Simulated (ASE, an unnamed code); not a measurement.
**A faulty run on fluorite-type CaF2, an end member of the CaF2–CdF2 series (96 atoms)**

Program: the unnamed code. The cell: 32 Ca and 64 F.

File input.yaml:

```yaml
crystal:
  lattice:
    - [10.926, 0.0, 0.0]
    - [0.0, 10.926, 0.0]
    - [0.0, 0.0, 10.926]
  atoms:
    - { symbol: Ca, position: [0.99784, 0.9958, 0.99436] }
    - { symbol: F, position: [0.12149, 0.12206, 0.12149] }
    - { symbol: F, position: [0.36892, 0.37627, 0.37206] }
    - { symbol: Ca, position: [0.99109, 0.24037, 0.23881] }
    - { symbol: F, position: [0.14013, 0.37773, 0.38027] }
    - { symbol: F, position: [0.36478, 0.1243, 0.14662] }
    - { symbol: Ca, position: [0.25046, 0.00269, 0.24397] }
    - { symbol: F, position: [0.39035, 0.1281, 0.36252] }
    - { symbol: F, position: [0.12034, 0.38615, 0.12989] }
    - { symbol: Ca, position: [0.25597, 0.24727, 0.98747] }
    - { symbol: F, position: [0.3677, 0.36035, 0.1277] }
    - { symbol: F, position: [0.11486, 0.11494, 0.3795] }
    - { symbol: Ca, position: [0.00576, 0.01052, 0.50083] }
    - { symbol: F, position: [0.13183, 0.12789, 0.62748] }
    - { symbol: F, position: [0.36189, 0.36524, 0.88156] }
    - { symbol: Ca, position: [0.00686, 0.24085, 0.76355] }
    - { symbol: F, position: [0.11578, 0.36653, 0.87479] }
    - { symbol: F, position: [0.37138, 0.11479, 0.62486] }
    [... 72 atom lines left out ...]
    - { symbol: Ca, position: [0.7594, 0.50497, 0.75303] }
    - { symbol: F, position: [0.86936, 0.62682, 0.88031] }
    - { symbol: F, position: [0.62566, 0.88553, 0.61254] }
    - { symbol: Ca, position: [0.75454, 0.75079, 0.49067] }
    - { symbol: F, position: [0.87039, 0.87526, 0.6224] }
    - { symbol: F, position: [0.62958, 0.61927, 0.87473] }
kpoints:
  mp_grid: { grid: [1, 1, 1] }
hamiltonian:
  xc: pbe
  hubbard: { sites: [{ species: Ca, l: p, u_eff: 20.0 }] }
scf:
  occupations: { method: fermi_dirac, width: 0.025 }
  max_iter: 75
output:
  forces: true
```

On the command line:

```
dft run input.yaml --threads 8 --pin off --max-ram 15872MiB --backend cpu --events-out ev --progress --plain --runs-dir out
```

Numbers of over 12 decimals in the logs are rounded to 6 here.

The program printed:

```text
Ca: projections on atomic orbitals take those of the free atom [Ne] 3s2 3p6 4s2, of charge +0.00 (hamiltonian.pseudopotentials.projection_atoms); the dataset's partial waves leave at most 2.9e-7 of an orbital's norm unspanned inside its sphere
Ca: the file doesn't list 4p, so it is added from the neutral free atom; the dataset's partial waves leave at most 9.7e-4 of an orbital's norm unspanned inside its sphere
F: projections on atomic orbitals take those of the free atom [He] 2s2 2p5, of charge +0.00 (hamiltonian.pseudopotentials.projection_atoms); the dataset's partial waves leave at most 1.6e-8 of an orbital's norm unspanned inside its sphere
Engine: dft, aarch64-unknown-linux-gnu
Pseudopotentials: kind: paw
Pseudopotential: Ca, paw, valence charge 10, recommended cutoff 420 eV (normal), Ca.paw
Pseudopotential: F, paw, valence charge 7, recommended cutoff 420 eV (normal), F.paw
[... 5 lines on functional and potentials left out ...]
Crystal: 96 atoms, lattice volume = 1304.318 Å³
Basis set: ecut = 420 eV, 25533 PW (Γ), exchange–correlation on 150×150×150 points (8 copies of the dense FFT grid, shifted against one another)
Bands: 480, of which v1, the nominal top of the filled ones, is band 384 counted from 1 (383 counted from 0)
Symmetry: 1 space group operations
Space group: P1 (ITA 1), of the structure as read, at distance tolerance 1.1e-4 Å
k-points: 1
[... 5 lines on functional and potentials left out ...]
Initial density: superposition of atomic densities (chi_scale 0.1, normalization cell, long waves of neutral atoms under a Hubbard term (reshape's long-wave potential 0.22 eV rms, cloud 2.33 Å wide))
Initial wavefunctions: pseudopotential atomic-orbital guess
Functional: x = pbe(κ = 0.804, μ = 0.219515), c = pbe(β = 0.066725)
SCF iter   1: F=—  HF=-109982.769717 eV  |F-HF|=—  |Δ(HF+E_count)|=         —  Δρ=1.16e-1  dr2=2.07e2  ethr=3.10e-3  ⟨swp⟩=11.0  Hψ=2698  notcnv=0
preconditioner: auto → Resta (q_TF=auto, 2.498 Å⁻¹)  ε∞=4.1  [insulator: Δε(μ)=3.739 eV  Ē_g=15.483 eV  σ=0.025 eV  W_gap=1.00  n_scr=340 (ndim 8)  ℏωp=27.3 eV  f_vac=0.000  D(μ)=0.00/eV (n_scr^D=0)  ε∞_Penn≈4.1]
SCF iter   2: F=—  HF=-109929.726843 eV  |F-HF|=—  |Δ(HF+E_count)|=    5.30e1  Δρ=4.40e-2  dr2=3.00e1  ethr=3.10e-3  ⟨swp⟩=5.0  Hψ=950  notcnv=0  defer=92
SCF iter   3: F=—  HF=-109922.820239 eV  |F-HF|=—  |Δ(HF+E_count)|=    6.91e0  Δρ=1.91e-2  dr2=8.28e0  ethr=3.10e-3  ⟨swp⟩=3.0  Hψ=747  notcnv=0  defer=92
SCF iter   4: F=—  HF=-109921.803111 eV  |F-HF|=—  |Δ(HF+E_count)|=    1.02e0  Δρ=6.45e-3  dr2=7.56e-1  ethr=1.08e-3  ⟨swp⟩=4.0  Hψ=783  notcnv=0  defer=92
SCF iter   5: F=—  HF=-109922.273406 eV  |F-HF|=—  |Δ(HF+E_count)|=   4.70e-1  Δρ=1.93e-3  dr2=4.66e-2  ethr=9.84e-5  ⟨swp⟩=4.0  Hψ=755  notcnv=0  defer=92
SCF iter   6: F=—  HF=-109922.345767 eV  |F-HF|=—  |Δ(HF+E_count)|=   7.24e-2  Δρ=1.70e-3  dr2=2.15e-2  ethr=6.07e-6  ⟨swp⟩=4.0  Hψ=750  notcnv=0  defer=92
SCF iter   7: F=—  HF=-109922.344719 eV  |F-HF|=—  |Δ(HF+E_count)|=   1.05e-3  Δρ=3.06e-4  dr2=7.68e-4  ethr=2.80e-6  ⟨swp⟩=2.0  Hψ=743  notcnv=0  defer=92
SCF iter   8: F=—  HF=-109922.345053 eV  |F-HF|=—  |Δ(HF+E_count)|=   3.33e-4  Δρ=5.40e-5  dr2=2.38e-5  ethr=1.00e-7  ⟨swp⟩=2.0  Hψ=737  notcnv=0  defer=92
SCF iter   9: F=—  HF=-109922.341735 eV  |F-HF|=—  |Δ(HF+E_count)|=   3.32e-3  Δρ=3.61e-5  dr2=9.37e-6  ethr=3.10e-9  ⟨swp⟩=3.0  Hψ=921  notcnv=0  defer=92
SCF iter  10: F=—  HF=-109922.341733 eV  |F-HF|=—  |Δ(HF+E_count)|=   1.91e-6  Δρ=7.36e-6  dr2=4.36e-7  ethr=1.22e-9  ⟨swp⟩=2.0  Hψ=740  notcnv=0  defer=92
SCF iter  11: F=-109922.341733 eV  HF=-109922.341733 eV  |F-HF|=1.88e-9  |Δ(HF+E_count)|=   1.06e-7  Δρ=1.60e-6  dr2=2.94e-8  ethr=1.30e-11  ⟨swp⟩=4.0  Hψ=1597  notcnv=0
SCF 1 converged in 11 iterations: F = -109922.341733 eV  dr2 = 2.94e-8
[...]
SCF converged after 11 iterations
Free energy (F): -109922.341733 eV
Harris-Foulkes:  -109922.341733 eV  (|F-HF|=1.88e-9)
Internal energy: -109922.341733 eV  (E = F + TS)
E sigma→0 (E₀):  -109922.341733 eV
Fermi energy:    7.741284 eV
--- Per-component energies (eV) ---
  E_band       = -5542.454806
  E_kinetic    = 22439.830399
  E_local      = -58424.671594  (includes V_loc(G=0)·N_el)
  E_nonlocal   = 6727.804692
  E_hartree    = 21065.869427
  E_xc         = -9625.293632
  E_vxc        = -12187.644033  (∫ρ·V_xc dr)
  E_hubbard    = 113.802408  (on-site DFT+U / exact-exchange correction)
  E_vhub       = 106.101893  (the Hubbard potential's part of the band-sum identity)
  E_paw        = -40331.969315  (= ΣΔE_a)
  E_vpaw       = -6335.760912  (= ΣTr[D̂ρ^β])
  E_aug_tail   = 0.132930  (compensation charges beyond the density's cutoff)
  E_ewald      = -51887.847048
  E_smearing   = -0.000000  (= −TS)
  E_closure    = -0.000000  (closes the sum)
  Σ components = -109922.341733   (vs F -109922.341733, Δ=0.00e0)
--- Forces (eV/Å), atoms counted from 1 ---
  atom   1  Ca     0.24829994    -0.43350305     0.73815012
  atom   2  F     -0.13818352     0.53423336     0.31766538
  atom   3  F      0.53132470     0.00093520     0.60860331
  atom   4  Ca     0.80664686     0.66785517    -0.00145324
  atom   5  F     -0.95282627     0.03873202     0.00697494
  atom   6  F      0.59359384    -0.23660884    -1.88812833
  atom   7  Ca    -0.83737931    -0.36483463     0.57695039
  atom   8  F     -1.35381933    -0.66625866     1.53912398
  atom   9  F     -0.28097057    -0.38437577    -0.11197276
  atom  10  Ca    -0.74228946     0.24034021     1.93641749
  atom  11  F      0.26200749     0.37492539    -0.43784495
  atom  12  F      0.56508548     0.86819597    -0.45589796
  atom  13  Ca    -0.95780166    -1.34094880     0.46297180
  atom  14  F     -0.23571671     0.19827048     0.28133728
[...]
atom  95  F      0.40748046     0.01811141     0.72422900
  atom  96  F     -0.27301263     0.12599940     0.11560037
  max |Σ_I F_I| component: 5.56e-5 eV/Å
Occupation matrices written to <dir>
```

It took 17 s on 8 threads of Arm Neoverse V1, shared host; peak memory 2 GiB.

Against a sound run (Kohn-Sham DFT, PBE, PAW (set soft_2), plane waves):

- r.m.s. difference of force components: 118.8 meV/Å
- longest difference of force vectors: 427.7 meV/Å
- force difference over r.m.s. force: 15.6 %

What is at fault here, and what would mend it?

An enormous U: hamiltonian.hubbard = {"sites": [{"species": "Ca", "l": "p", "u_eff": 20.0}]}.

The fix is to take out hamiltonian.hubbard.

The run converged all the same, so the exit status doesn't show the fault.

[Logs are printed without paths, hosts, clocks, repeated set-up lines and the standing remarks that a program may print on its own settings, such as how far it seeks lower states.]

[Hosts, paths, dates, database ids (printed as entryN), source tags and the programs' standing remarks are cut or masked in the printed files.]
